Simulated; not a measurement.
**Scatterers in a linear Mg chain**

Which defect blocks the current most, and in which spin?

Calculated with an electronic-structure code; DFT PBE, plane waves, PAW; relaxation of a chain's period, in the first sound run; inputs show where later runs differ.

## (1) The structure

The cell holds 1 atom: 1 Mg. Cell: a = 7.500 Å, b = 7.500 Å, c = 2.623 Å, α = 90.0°, β = 90.0°, γ = 90.0°. Vacuum lies along a and b. The structure's axis is c.

As a file:

```cif
data_structure
_symmetry_space_group_name_H-M 'P 1'
_symmetry_Int_Tables_number 1
_cell_length_a 7.5000
_cell_length_b 7.5000
_cell_length_c 2.6226
_cell_angle_alpha 90.000
_cell_angle_beta 90.000
_cell_angle_gamma 90.000
_cell_volume 147.52
loop_
_atom_site_label
_atom_site_type_symbol
_atom_site_fract_x
_atom_site_fract_y
_atom_site_fract_z
_atom_site_occupancy
Mg1 Mg 0.50000 0.50000 0.00000 1
```

## (2) The relaxed wire

Band widths follow the bond lengths, so the chain is relaxed first. The atoms and the third cell vector are free; the box across stays fixed as vacuum. Moments are seeded so that a magnetic state can form if it lies lower. A Fermi-Dirac smearing is set since the result may be a metal. The pressure printed is a third of the stress's trace over the whole box, vacuum included; only the stress along the axis is relaxed.

input.yaml reads:

```yaml
crystal:
  lattice:
    - [7.5, 0.0, 0.0]
    - [0.0, 7.5, 0.0]
    - [0.0, 0.0, 2.6226]
  atoms:
    - { symbol: Mg, position: [0.5, 0.5, 0.0], spin: 0.5 }
magnetization:
  spin_polarized: true
kpoints:
  mp_grid: { grid: [1, 1, 31] }
scf:
  occupations: { method: fermi_dirac, width: 0.05 }
hamiltonian:
  xc: pbe
relax:
  cell: { fix: [a, b, alpha, beta, gamma] }
  max_steps: 60
```

Command:

```bash
dft run input.yaml --threads 4 --pin off --max-ram 8192MiB --backend cpu --events-out ev --progress --plain --runs-dir out
```

Numbers of over 12 decimals in the logs are rounded to 6 here.

Output:

```text
Engine: dft, x86_64-unknown-linux-gnu
Pseudopotentials: kind: paw
Pseudopotential: Mg, paw, valence charge 10, recommended cutoff 420 eV (normal), Mg.paw
Functional definition: PBE
  parameter kappa = 0.804
  parameter beta = 0.066725
  exchange = pbe_x(kappa = kappa, mu = beta*pi^2/3)
  correlation = pbe_c(beta = beta)
Crystal: 1 atoms, lattice volume = 147.521 Å³
Basis set: ecut = 420 eV, 2913 PW (Γ), exchange–correlation on 108×108×36 points (8 copies of the dense FFT grid, shifted against one another)
Bands: 10, of which v1, the nominal top of the filled ones, is band 5 counted from 1 (4 counted from 0)
Symmetry: 16 space group operations
Space group: P4/mmm (ITA 123), of the structure as read, at distance tolerance 5.3e-5 Å
Magnetic group: BNS 123.339 (UNI 999), of the structure as read, at distance tolerance 5.3e-5 Å
k-points: 16 of 31
Non-local potential: Mg, projectors of the file, l = 0: 3, l = 1: 2, l = 2: 1
PAW form: soft (Blöchl's): semilocal exchange-correlation on the pseudo side does not see the compensation charge
PAW one-centre angular grid: Mg, 110 points (default); XC on 64 Gauss nodes
Initial density: superposition of atomic densities (neutral atoms: chi_scale 0, normalization atom)
Starting moments: Σ|m| = 0.5 μB on 1 of 1 site
Initial wavefunctions: pseudopotential atomic-orbital guess
Functional: x = pbe(κ = 0.804, μ = 0.219515), c = pbe(β = 0.066725)
iter 1 solved again at ethr=3.06e-3 eV; its pass at ethr=3.10e-3 eV (dr2=3.06e-1 eV) is discarded
SCF iter   1: F=—  HF=-1922.291165 eV  |F-HF|=—  |Δ(HF+E_count)|=         —  Δρ=2.02e-2 (↑2.02e-2 ↓1.99e-2)  dr2=3.18e-1  dr2_m=5.05e-1  M=0.099 μB ∫|m|=0.100 μB  β_m=0.30  ethr=3.06e-3  ⟨swp⟩=1.0  Hψ=2850  notcnv=0
preconditioner: auto → none  [insulator: Δε(μ)=0.123 eV  Ē_g=5.987 eV  σ=0.050 eV  W_gap=0.53  n_scr=12 (ndim 8)  ℏωp=4.3 eV  f_vac=0.593  D(μ)=1.40/eV (n_scr^D=8)  ε∞_Penn≈1.5]
SCF iter   2: F=—  HF=-1922.296303 eV  |F-HF|=—  |Δ(HF+E_count)|=   5.14e-3  Δρ=1.43e-2 (↑1.43e-2 ↓1.38e-2)  dr2=9.57e-2  dr2_m=2.53e-1  M=0.105 μB ∫|m|=0.105 μB  β_m=0.30  ethr=3.06e-3  ⟨swp⟩=1.7  Hψ=385  notcnv=0
SCF iter   3: F=—  HF=-1922.308031 eV  |F-HF|=—  |Δ(HF+E_count)|=   1.17e-2  Δρ=9.91e-3 (↑9.91e-3 ↓9.46e-3)  dr2=3.07e-3  dr2_m=1.26e-1  M=0.118 μB ∫|m|=0.118 μB  β_m=0.30  ethr=9.57e-4  ⟨swp⟩=2.1  Hψ=513  notcnv=0
SCF iter   4: F=—  HF=-1922.320111 eV  |F-HF|=—  |Δ(HF+E_count)|=   1.21e-2  Δρ=6.95e-3 (↑6.76e-3 ↓6.95e-3)  dr2=3.43e-4  dr2_m=6.35e-2  M=0.114 μB ∫|m|=0.114 μB  β_m=0.30  ethr=3.07e-5  ⟨swp⟩=2.5  Hψ=512  notcnv=0
SCF iter   5: F=—  HF=-1922.325971 eV  |F-HF|=—  |Δ(HF+E_count)|=   5.86e-3  Δρ=4.90e-3 (↑4.79e-3 ↓4.90e-3)  dr2=1.61e-5  dr2_m=3.18e-2  M=0.117 μB ∫|m|=0.117 μB  β_m=0.30  ethr=3.43e-6  ⟨swp⟩=2.0  Hψ=440  notcnv=0
SCF iter   6: F=—  HF=-1922.328968 eV  |F-HF|=—  |Δ(HF+E_count)|=   3.00e-3  Δρ=3.44e-3 (↑3.44e-3 ↓3.43e-3)  dr2=5.86e-7  dr2_m=1.59e-2  M=0.119 μB ∫|m|=0.119 μB  β_m=0.30  ethr=1.61e-7  ⟨swp⟩=2.0  Hψ=489  notcnv=0
Mixer restart at iter 6: flushing history
spin-set hold released at iteration 6 (site moments contracting): the magnetisation degrees of freedom join the quasi-Newton model from the next iteration; the mixer history was flushed
SCF iter   7: F=—  HF=-1922.330501 eV  |F-HF|=—  |Δ(HF+E_count)|=   1.53e-3  Δρ=2.43e-3 (↑2.43e-3 ↓2.43e-3)  dr2=4.38e-7  dr2_m=7.99e-3  M=0.122 μB ∫|m|=0.122 μB  β_m=0.65  ethr=5.86e-9  ⟨swp⟩=3.0  Hψ=538  notcnv=0
SCF iter   8: F=—  HF=-1922.332197 eV  |F-HF|=—  |Δ(HF+E_count)|=   1.70e-3  Δρ=5.87e-5 (↑5.87e-5 ↓5.07e-5)  dr2=8.68e-7  dr2_m=4.00e-6  M=0.132 μB ∫|m|=0.132 μB  β_m=0.82  ethr=4.38e-9  ⟨swp⟩=4.9  Hψ=720  notcnv=0
SCF iter   9: F=—  HF=-1922.332222 eV  |F-HF|=—  |Δ(HF+E_count)|=   2.48e-5  Δρ=3.75e-5 (↑3.75e-5 ↓3.28e-5)  dr2=4.17e-7  dr2_m=1.64e-6  M=0.136 μB ∫|m|=0.136 μB  β_m=0.91  ethr=4.38e-9  ⟨swp⟩=3.4  Hψ=530  notcnv=0
SCF iter  10: F=—  HF=-1922.332250 eV  |F-HF|=—  |Δ(HF+E_count)|=   2.78e-5  Δρ=1.63e-5 (↑1.63e-5 ↓1.58e-5)  dr2=2.70e-7  dr2_m=3.25e-7  M=0.141 μB ∫|m|=0.141 μB  β_m=0.96  ethr=4.17e-9  ⟨swp⟩=3.8  Hψ=547  notcnv=0
SCF iter  11: F=—  HF=-1922.332256 eV  |F-HF|=—  |Δ(HF+E_count)|=   6.05e-6  Δρ=5.49e-6 (↑5.49e-6 ↓2.49e-6)  dr2=6.02e-8  dr2_m=1.85e-8  M=0.145 μB ∫|m|=0.145 μB  β_m=0.88  ethr=1.00e-9  ⟨swp⟩=3.0  Hψ=1214  notcnv=0
SCF iter  12: F=—  HF=-1922.332256 eV  |F-HF|=—  |Δ(HF+E_count)|=   5.52e-8  Δρ=2.99e-6 (↑1.99e-6 ↓2.99e-6)  dr2=6.86e-9  dr2_m=8.04e-9  M=0.145 μB ∫|m|=0.145 μB  β_m=0.94  ethr=6.02e-10  ⟨swp⟩=4.5  Hψ=840  notcnv=0
SCF iter  13: F=—  HF=-1922.332256 eV  |F-HF|=—  |Δ(HF+E_count)|=   5.41e-8  Δρ=1.14e-6 (↑8.51e-7 ↓1.14e-6)  dr2=8.62e-10  dr2_m=1.28e-9  M=0.145 μB ∫|m|=0.145 μB  β_m=0.87  ethr=6.86e-11  ⟨swp⟩=3.8  Hψ=738  notcnv=0
SCF iter  14: F=—  HF=-1922.332256 eV  |F-HF|=—  |Δ(HF+E_count)|=   1.29e-8  Δρ=2.31e-7 (↑2.29e-7 ↓2.31e-7)  dr2=3.36e-13  dr2_m=7.13e-11  M=0.145 μB ∫|m|=0.145 μB  β_m=0.93  ethr=8.62e-12  ⟨swp⟩=3.4  Hψ=670  notcnv=0
SCF iter  15: F=-1922.332256 eV  HF=-1922.332256 eV  |F-HF|=5.00e-12  |Δ(HF+E_count)|=   1.17e-9  Δρ=3.21e-8 (↑2.63e-8 ↓3.21e-8)  dr2=5.02e-13  dr2_m=1.10e-12  M=0.145 μB ∫|m|=0.145 μB  ethr=1.00e-12  ⟨swp⟩=2.8  Hψ=642  notcnv=0
SCF 1 converged in 15 iterations: F = -1922.332256 eV  dr2 = 5.02e-13
  greatest PAW one-centre occupation: 1.000 electrons in one spin orbital (limit 2), on the Mg atom at site 0 (counted from 0), in its partial waves of l = 0
relax step   1: F+E_penalty+E_count = -1922.33225633 eV  Δ(F+E_penalty+E_count) = +0.000e0 eV  max|allowed force component| = 0.000e0 eV/Å  Δτ_max = 0.0000 Å  P = +1.254 GPa  Ω = 147.521 Å³  fix = [a, b, alpha, beta, gamma]  reactions: a -0.127, b -0.127 GPa  (15 SCF iters, dr2 threshold 1.00e-7 eV, accepted)
Crystal: 1 atoms, lattice volume = 154.713 Å³
Basis set: ecut = 420 eV, 3089 PW (Γ), exchange–correlation on 108×108×36 points (8 copies of the dense FFT grid, shifted against one another)
Initial density: handed on by an earlier stage of this run
Starting moments: Σ|m| = 0.5 μB on 1 of 1 site; this step starts from the density that it was given
Initial wavefunctions: those handed on with the density
iter 1 solved again at ethr=1.24e-6 eV; its pass at ethr=3.10e-3 eV (dr2=1.24e-4 eV) is discarded
SCF iter   1: F=—  HF=-1922.475389 eV  |F-HF|=—  |Δ(HF+E_count)|=         —  Δρ=8.98e-4 (↑8.98e-4 ↓7.70e-4)  dr2=1.17e-4  dr2_m=9.63e-4  M=0.105 μB ∫|m|=0.106 μB  β_m=0.30  ethr=1.24e-6  ⟨swp⟩=2.0  Hψ=2736  notcnv=0
[...]
relax step   4: F+E_penalty+E_count = -1922.60947206 eV  Δ(F+E_penalty+E_count) = -4.145e-2 eV  max|allowed force component| = 0.000e0 eV/Å  Δτ_max = 0.0000 Å  P = -0.019 GPa  Ω = 169.281 Å³  energy of the carried Pulay correction = -4.738e-5 eV  fix = [a, b, alpha, beta, gamma]  reactions: a -0.245, b -0.245 GPa  (8 SCF iters, dr2 threshold 1.00e-7 eV, accepted)
[...]
relax step   5: F+E_penalty+E_count = -1922.61496544 eV  Δ(F+E_penalty+E_count) = -5.493e-3 eV  max|allowed force component| = 0.000e0 eV/Å  Δτ_max = 0.0000 Å  P = -0.142 GPa  Ω = 172.858 Å³  energy of the carried Pulay correction = -5.425e-5 eV  fix = [a, b, alpha, beta, gamma]  reactions: a -0.249, b -0.249 GPa  (8 SCF iters, dr2 threshold 1.00e-7 eV, accepted)
[...]
relax step   6: F+E_penalty+E_count = -1922.61514824 eV  Δ(F+E_penalty+E_count) = -1.828e-4 eV  max|allowed force component| = 0.000e0 eV/Å  Δτ_max = 0.0000 Å  P = -0.164 GPa  Ω = 173.618 Å³  energy of the carried Pulay correction = -5.568e-5 eV  fix = [a, b, alpha, beta, gamma]  reactions: a -0.249, b -0.249 GPa  (6 SCF iters, dr2 threshold 1.31e-8 eV, accepted)
[...]
relax step   7: F+E_penalty+E_count = -1922.61692573 eV  Δ(F+E_penalty+E_count) = -1.777e-3 eV  max|allowed force component| = 0.000e0 eV/Å  Δτ_max = 0.0000 Å  P = -0.145 GPa  Ω = 173.618 Å³  fix = [a, b, alpha, beta, gamma]  reactions: a -0.244, b -0.244 GPa  stress off target by 5.34e-2 GPa on what of the cell is left free  SCF on the basis re-selected at this cell (its energy is not comparable with the rows above)  (10 SCF iters)
[...]
relax step   8: F+E_penalty+E_count = -1922.61703614 eV  Δ(F+E_penalty+E_count) = -1.104e-4 eV  max|allowed force component| = 0.000e0 eV/Å  Δτ_max = 0.0000 Å  P = -0.160 GPa  Ω = 174.194 Å³  energy of the carried Pulay correction = -1.149e-6 eV  fix = [a, b, alpha, beta, gamma]  reactions: a -0.245, b -0.245 GPa  (6 SCF iters, dr2 threshold 7.12e-9 eV, accepted)
iter 1 solved again at ethr=6.17e-7 eV; its pass at ethr=3.10e-3 eV (dr2=6.17e-5 eV) is discarded
SCF iter   1: F=—  HF=-1922.616943 eV  |F-HF|=—  |Δ(HF+E_count)|=         —  Δρ=4.38e-6 (↑4.37e-6 ↓4.38e-6)  dr2=3.60e-8  dr2_m=3.43e-12  M=-0.000 μB ∫|m|=0.000 μB  β_m=0.30  ethr=6.17e-7  ⟨swp⟩=2.9  Hψ=3116  notcnv=0
eigensolver tolerance schedule: the retry pair's looser diagonalisation over-reported the residual by 1715.51 of it (diagonalisation noise at 0.52 of the residual, at the tolerance the schedule requests for it); recorded, not acted on — ethr = c·dr2/N_el stays at c = 1.0e-1
preconditioner: auto → none  [insulator: Δε(μ)=0.572 eV  Ē_g=5.112 eV  σ=0.050 eV  W_gap=0.99  n_scr=12 (ndim 8)  ℏωp=4.0 eV  f_vac=0.614  D(μ)=0.03/eV (n_scr^D=0)  ε∞_Penn≈1.6]
SCF iter   2: F=—  HF=-1922.616981 eV  |F-HF|=—  |Δ(HF+E_count)|=   3.80e-5  Δρ=3.03e-6 (↑3.03e-6 ↓3.03e-6)  dr2=3.68e-9  dr2_m=2.45e-12  M=-0.000 μB ∫|m|=0.000 μB  β_m=0.35  ethr=3.60e-10  ⟨swp⟩=3.6  Hψ=530  notcnv=0
SCF iter   3: F=—  HF=-1922.617009 eV  |F-HF|=—  |Δ(HF+E_count)|=   2.81e-5  Δρ=1.69e-6 (↑1.69e-6 ↓1.69e-6)  dr2=3.12e-9  dr2_m=1.45e-12  M=-0.000 μB ∫|m|=0.000 μB  β_m=0.68  ethr=3.68e-11  ⟨swp⟩=3.6  Hψ=438  notcnv=0
SCF iter   4: F=—  HF=-1922.617032 eV  |F-HF|=—  |Δ(HF+E_count)|=   2.29e-5  Δρ=6.10e-7 (↑6.10e-7 ↓6.02e-7)  dr2=3.32e-9  dr2_m=5.91e-13  M=-0.000 μB ∫|m|=0.000 μB  β_m=0.84  ethr=3.12e-11  ⟨swp⟩=3.6  Hψ=440  notcnv=0
SCF iter   5: F=—  HF=-1922.617037 eV  |F-HF|=—  |Δ(HF+E_count)|=   4.51e-6  Δρ=1.61e-7 (↑1.61e-7 ↓1.52e-7)  dr2=7.05e-10  dr2_m=1.66e-13  M=-0.000 μB ∫|m|=0.000 μB  β_m=0.84  ethr=3.12e-11  ⟨swp⟩=3.0  Hψ=402  notcnv=0
SCF iter   6: F=—  HF=-1922.617037 eV  |F-HF|=—  |Δ(HF+E_count)|=   3.71e-7  Δρ=6.60e-8 (↑6.60e-8 ↓6.20e-8)  dr2=9.12e-11  dr2_m=4.40e-14  M=-0.000 μB ∫|m|=0.000 μB  β_m=0.82  ethr=7.05e-12  ⟨swp⟩=3.0  Hψ=404  notcnv=0
SCF iter   7: F=-1922.617037 eV  HF=-1922.617037 eV  |F-HF|=1.58e-10  |Δ(HF+E_count)|=   4.00e-9  Δρ=2.14e-8 (↑2.14e-8 ↓1.97e-8)  dr2=4.64e-12  dr2_m=1.20e-14  M=-0.000 μB ∫|m|=0.000 μB  ethr=1.00e-12  ⟨swp⟩=4.0  Hψ=1194  notcnv=0
the starting moments were not kept: the SCF closed with an absolute magnetisation of 3.4e-7 μB, where they sum to 0.5 μB in size (1 site). That is at most 0.1 of that sum. Measured as dr2_m measures the in/out step, that magnetisation stands 1.0e-14 eV from none, at or under the dr2_threshold of 1.0e-11 eV: it is no larger than a step whose dr2_m would equal this threshold.
SCF 9 converged in 7 iterations: F = -1922.617037 eV  dr2 = 4.64e-12
relax step   9: F+E_penalty+E_count = -1922.61703700 eV  Δ(F+E_penalty+E_count) = -8.592e-7 eV  max|allowed force component| = 0.000e0 eV/Å  Δτ_max = 0.0000 Å  P = -0.160 GPa  Ω = 174.194 Å³  fix = [a, b, alpha, beta, gamma]  reactions: a -0.245, b -0.245 GPa  stress off target by 9.02e-3 GPa on what of the cell is left free  SCF on the basis re-selected at this cell (its energy is not comparable with the rows above)  (7 SCF iters)
basis re-selected at this cell: Δ(F+E_penalty+E_count) = -8.592e-7 eV, ΔP = -0.000 GPa vs the last step (what re-selecting the basis moved, of the pressure what is left beyond the Pulay correction that the steps carried, after the strain that the cell walked since its last selection, with what the two solves' SCF thresholds leave and, on support functions, any second-order correction that the steps lacked; it is no measure of the basis error at this ecutwfc). This SCF's stress stands 9.02e-3 GPa from its target on what of the cell is left free (relax.cell.stress_tol is 5.00e-2 GPa) and its largest allowed force component is 0.00e0 eV/Å (relax.f_tol is 1.00e-2 eV/Å): [rest of the remark cut]
SCF converged after 7 iterations
Magnetization: -0.0000 μB (5.0000 up, 5.0000 down)
Absolute magnetization: 0.0000 μB (∫|ρ↑−ρ↓|, with the PAW one-centre terms)
Spin contamination: 0.0000 ħ² per cell (⟨S²⟩ above its minimum at these occupations)
Per-site moments (μB) at R_I (Å): [(8.607219219128071e-9, 1.277426)]
Free energy (F): -1922.617037 eV
Harris-Foulkes:  -1922.617037 eV  (|F-HF|=1.58e-10)
Internal energy: -1922.616504 eV  (E = F + TS)
E sigma→0 (E₀):  -1922.616770 eV
Entropy (-TS):   -0.000533 eV (-0.533 meV/atom)
Fermi energy:    -1.097045 eV
--- Per-component energies (eV) ---
  E_band       = -434.437063
  E_kinetic    = 72.902792
  E_local      = -2500.907165  (includes V_loc(G=0)·N_el)
  E_nonlocal   = 96.771176
  E_hartree    = 980.405956
  E_xc         = -26.440075
  E_vxc        = -33.985806  (∫ρ·V_xc dr)
  E_paw        = -293.360710  (= ΣΔE_a)
  E_vpaw       = -30.029906  (= ΣTr[D̂ρ^β])
  E_aug_tail   = -0.000003  (compensation charges beyond the density's cutoff)
  E_ewald      = -251.988475
  E_smearing   = -0.000533  (= −TS)
  E_closure    = 0.000000  (closes the sum)
  Σ components = -1922.617037   (vs F -1922.617037, Δ=0.00e0)
--- Forces (eV/Å), atoms counted from 1 ---
  atom   1  Mg     0.00000000     0.00000000     0.00000000
  max |Σ_I F_I| component: 1.39e-28 eV/Å
--- Stress (GPa, compression-positive) ---
       -0.244600       0.000000       0.000000
        0.000000      -0.244600       0.000000
        0.000000       0.000000       0.009021
  P = ⅓ Tr σ = -0.1601 GPa (-1.601 kbar)
--- Relaxed structure (7 steps of the walk, 7 accepted, 2 SCFs on fresh bases) ---
  F+E_penalty+E_count = -1922.61703700 eV   max|allowed force component| = 0.000e0 eV/Å   (the final SCF, on the basis selected at the relaxed cell)
  cell:  # Å, volume = 174.1944 Å³
    - [7.5, 0.0, 0.0]
    - [0.0, 7.5, 0.0]
    - [0.0, 0.0, 3.096789]
  atoms:
    - { symbol: Mg, position: [0.5, 0.5, 0.0] }
```

The job ended after 8.2 s (4 threads of AMD EPYC 7B13 (Zen 3), shared host; peak memory 0.45 GiB).

Relaxation path:

```csv
step,energy less that of the first step (eV),largest force component (eV/Å),pressure (GPa),volume (Å³)
1,0.0000,0.0000,1.25,147.52
2,-0.1461,0.0000,0.74,154.71
3,-0.2358,0.0000,0.32,161.90
4,-0.2772,0.0000,-0.02,169.28
5,-0.2827,0.0000,-0.14,172.86
6,-0.2829,0.0000,-0.16,173.62
7*,-0.2847,0.0000,-0.15,173.62
8,-0.2848,0.0000,-0.16,174.19
9*,-0.2848,0.0000,-0.16,174.19
```

Relaxation steps marked * repeat the geometry before them on a plane-wave basis chosen anew for their cell, so energy and pressure can jump there.

```csv
cell as run,before,after,change
c (Å),2.623,3.097,+18.1 %
```

The relaxed structure:

```
Mg
1.0
     7.50000    0.00000    0.00000
     0.00000    7.50000    0.00000
     0.00000    0.00000    3.09679
Mg
1
Direct
  0.50000 0.50000 0.00000
```

Numbers from this step:

| Item | Value |
| --- | --- |
| energy at zero smearing | -1922.6168 eV |
| cell length along the wire | 3.097 Å |

The cell's length comes to 3.097 Å with no moment. That is +18 % against the start, more than a small adjustment.

The cell grew by 18.1 % in its periodic edges.

## (3) The wire at its relaxed period

This step: DFT PBE, plane waves, PAW; channels and complex bands of a perfect chain.

At the relaxed period the Bloch states of the perfect chain are found at each energy: those that move forward count the open channels, and those that decay describe how a disturbance dies away inside the wire itself. An energy step of 0.035 eV is under the 0.039 eV that the program asks for its thermal average at 300 K.

input.yaml reads:

```yaml
crystal:
  lattice:
    - [7.5, 0.0, 0.0]
    - [0.0, 7.5, 0.0]
    - [0.0, 0.0, 3.0967894808]
  atoms:
    - { symbol: Mg, position: [0.5, 0.5, 0.0] }
kpoints:
  mp_grid: { grid: [1, 1, 26] }
scf:
  occupations: { method: fermi_dirac, width: 0.05 }
hamiltonian:
  xc: pbe
output:
  transmission:
    e_range: [-2, 2]
    de: 0.035
    kmesh: [1, 1]
    reduced_basis: true
    leads: [[0, 0]]
```

Output:

```text
[...]
Crystal: 1 atoms, lattice volume = 174.194 Å³
Basis set: ecut = 420 eV, 3427 PW (Γ)
Bands: 9, of which v1, the nominal top of the filled ones, is band 5 counted from 1 (4 counted from 0)
Symmetry: 16 space group operations
[...]
k-points: 14 of 26
[...]
SCF iter   1: F=—  HF=-1922.616919 eV  |F-HF|=—  |Δ(HF+E_count)|=         —  Δρ=2.39e-3  dr2=1.83e-2  ethr=1.77e-3  ⟨swp⟩=6.1  Hψ=961  notcnv=0
[...]
SCF iter   6: F=-1922.616180 eV  HF=-1922.616180 eV  |F-HF|=4.42e-9  |Δ(HF+E_count)|=   5.13e-7  Δρ=2.58e-6  dr2=1.04e-8  ethr=1.00e-9  ⟨swp⟩=1.1  Hψ=398  notcnv=0
SCF 1 converged in 6 iterations: F = -1922.616180 eV  dr2 = 1.04e-8
[...]
transmission: 4 of 24 steps passed
transmission: 8 of 24 steps passed
[...]
transmission: 24 of 24 steps passed
Second SCF, for the conductance: iteration 1, dr2 3.981e-6 eV
Second SCF, for the conductance: iteration 2, dr2 9.618e-7 eV
Second SCF, for the conductance: iteration 3, dr2 2.201e-9 eV
transmission: 4 of 24 steps passed
transmission: 8 of 24 steps passed
[...]
transmission: 24 of 24 steps passed
SCF converged after 6 iterations
Free energy (F): -1922.616180 eV
[...]
Internal energy: -1922.615247 eV  (E = F + TS)
E sigma→0 (E₀):  -1922.615713 eV
Entropy (-TS):   -0.000933 eV (-0.933 meV/atom)
Fermi energy:    -1.064763 eV
[...]
--- Band table (eV; the first three rows and the last of 14) ---
[...]
--- Transmission ---
  basis      : 497 plane waves across, 4 finite elements along
  points     : 1, standing for a mesh of 1 x 1
  filling    : by a second SCF (3 iterations) under fermi_dirac of width 0.025852 eV on a mesh of 1 x 1 x 101, whose Fermi level is -1.050262 eV
  energies   : 115 from -2.000000 to 1.990000 eV about the Fermi level, 0.035000 eV apart; the leads are filled to 0.000000 eV, and channels, transmission and decay are at -0.005000 eV
  crystal 0  : Mg1, at the sites [0, 0], period 3.0968 Å: whole cells are its period
    offset         : up to 0.0000 Å between an atom of the period and one for which it stands
    filled         : 0.0 meV under the level at which it is neutral
    channels       : 0.000000e0 a spin
    conductance    : 5.2179e10 S/m² at 300 K; may be off by some 0.4 % by where its bands' edges are placed, 0.1 % from the distance to neutral
    slowest decay  : 0.0339 /Å at (0.0000, 0.0000)
```

Elapsed: 14 s, on 4 threads; peak memory 0.47 GiB.

This step gave:

```yaml
energy_at_zero_smearing: -1922.6157 eV
channels_at_the_energy_nearest_the_fermi_level_one_spin: 0
conductance_of_the_lead_as_this_run_defines_it: 3.79e-4 G₀
slowest_decay_in_the_lead_at_the_energy_nearest_the_fermi_level: 0.0339 Å⁻¹
band_gap: 0.4786 eV
```

Table of open channels of the lead, one spin by energy, zero at the Fermi level:

```csv
energy (eV),"open channels of the lead, one spin"
-2.00,1
-1.90,1
-1.79,1
-1.69,1
-1.58,1
-1.48,1
-1.37,1
-1.23,1
-1.12,1
-1.02,1
-0.92,1
-0.81,1
-0.70,1
-0.60,1
-0.49,1
-0.39,1
-0.28,1
-0.18,0
-0.07,0
-0.01,0
0.07,0
0.17,0
0.28,2
0.38,3
0.48,3
0.59,3
0.69,3
0.80,3
0.91,3
1.01,3
1.11,3
1.22,3
1.36,3
1.47,3
1.57,3
1.68,4
1.78,4
1.89,4
1.99,4
```

The slowest values at each energy, most degenerate partners merged, listed up to 1.5 1/Å. The Im kz of the slowest decaying states by energy, zero at the Fermi level:

```csv
energy (eV),decay 1 (Å⁻¹),decay 2 (Å⁻¹),decay 3 (Å⁻¹),decay 4 (Å⁻¹)
-2.0000,0.790,0.975,1.10,1.28
-1.7550,0.746,0.942,1.07,1.25
-1.5100,0.700,0.908,1.04,1.23
-1.2650,0.650,0.872,1.01,1.20
-0.9850,0.588,0.830,0.968,1.17
-0.7400,0.527,0.790,0.934,1.14
-0.4950,0.459,0.749,0.899,1.11
-0.2500,0.378,0.705,0.862,1.08
-0.0050,0.0339,0.275,0.658,0.824
0.2400,0.0219,0.0907,0.607,0.784
0.4850,0.552,0.742,0.992,1.08
0.7650,0.481,0.690,0.954,1.04
1.0100,0.408,0.642,0.919,1.01
1.2550,0.319,0.590,0.884,0.978
1.5000,0.193,0.532,0.846,0.944
1.7450,0.468,0.807,0.908,0.970
```

By hand: the program gives 5.2179 × 10^10 S/m² over the cell's cross-section of 56.25 Å² = 5.625 × 10^-19 m², so one cell conducts 2.935 × 10^-8 S. Divided by G0 = 2e²/h = 7.748 × 10^-5 S this is 3.8e-4 G0, a resistance of 34071 kΩ.

At the computed energy nearest the Fermi level there are 0 channels a spin, and the thermal average gives 3.8e-4 G₀; the gap is 0.48 eV.

(Part 1 of 4 ends here.)

[Logs are printed without paths, hosts, clocks, repeated set-up lines and the standing remarks that a program may print on its own settings, such as how far it seeks lower states.]

[Hosts, paths, dates, database ids (printed as entryN), source tags and the programs' standing remarks are cut or masked in the printed files.]
